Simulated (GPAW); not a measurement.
Entries from a set of simulations; values are calculated unless marked as measured.

```
Settings that the conductance of ethane-1,2-dithiol between two Pt chains needs
1.0
     9.39687    0.00000    0.00000
     0.00000    9.00000    0.00000
     0.00000    0.00000   39.41028
Pt S H C
14 2 4 2
Direct
  0.50000 0.50000 0.03045
  0.50000 0.50000 0.09135
  0.50000 0.50000 0.15224
  0.50000 0.50000 0.21314
  0.50000 0.50000 0.27404
  0.50000 0.50000 0.33494
  0.50000 0.50000 0.39584
  0.50000 0.50000 0.60416
  0.50000 0.50000 0.66506
  0.50000 0.50000 0.72596
  0.50000 0.50000 0.78686
  0.50000 0.50000 0.84776
  0.50000 0.50000 0.90865
  0.50000 0.50000 0.96955
  0.57398 0.57798 0.44994
  0.42602 0.42202 0.55006
  0.60445 0.37659 0.48904
  0.34586 0.45055 0.49280
  0.65414 0.54945 0.50720
  0.39555 0.62341 0.51096
  0.57328 0.49318 0.49186
  0.42672 0.50682 0.50814
# method: GPAW LCAO, PAW setups; Landauer transmission from Green's functions with principal layers (ASE), zero bias (and 1 further level or step)
# program: GPAW 26.7.0
# settings of one run: DZP basis, LDA, grid spacing 0.2 Å, smearing width 0.1 eV, energies (-3, 3, 0.075) eV, broadening 0.0001 eV, 1×1×2 SCF mesh, 10 k-points along the leads, period 12 Å, temperature 300 K, bias (0.1, 0.2, 0.5, 1, 1.5, 2) V
# cost: 19 runs, 50 min in all on 2 threads of Intel Xeon 6975P-C (Granite Rapids), shared host (the runs of this entry)
# notes: The geometry was built from estimated bond lengths and not relaxed, so the numbers describe this model structure. The run had no spin polarisation, so a magnetic state, which chains and small molecules with open shells often have, wasn’t tested. Spin-orbit coupling is left out, which matters for the heavy atoms here. Semilocal functionals put molecular levels too near the Fermi level, so such conductances usually come out too high, and chain electrodes have a sharper density of states than real ones. The currents use the zero-bias T(E) throughout, which holds only while the bias is small against the distance to the nearest feature.
# conductance at the base settings: 0.566 G₀
# range over the broadening (1.0e-6 to 0.05 eV): 0.185 to 0.567 G₀
# range over the grid spacing (0.14 to 0.3 Å): 0.565 to 0.566 G₀
# range over the width of the vacuum box (5 to 13 Å): 0.563 to 0.711 G₀
# range over the smearing (0.01 to 0.4 eV): 0.369 to 0.608 G₀
```

[Logs are printed without paths, hosts, clocks, repeated set-up lines and the standing remarks that a program may print on its own settings, such as how far it seeks lower states.]

[Hosts, paths, dates, database ids (printed as entryN), source tags and the programs' standing remarks are cut or masked in the printed files.]
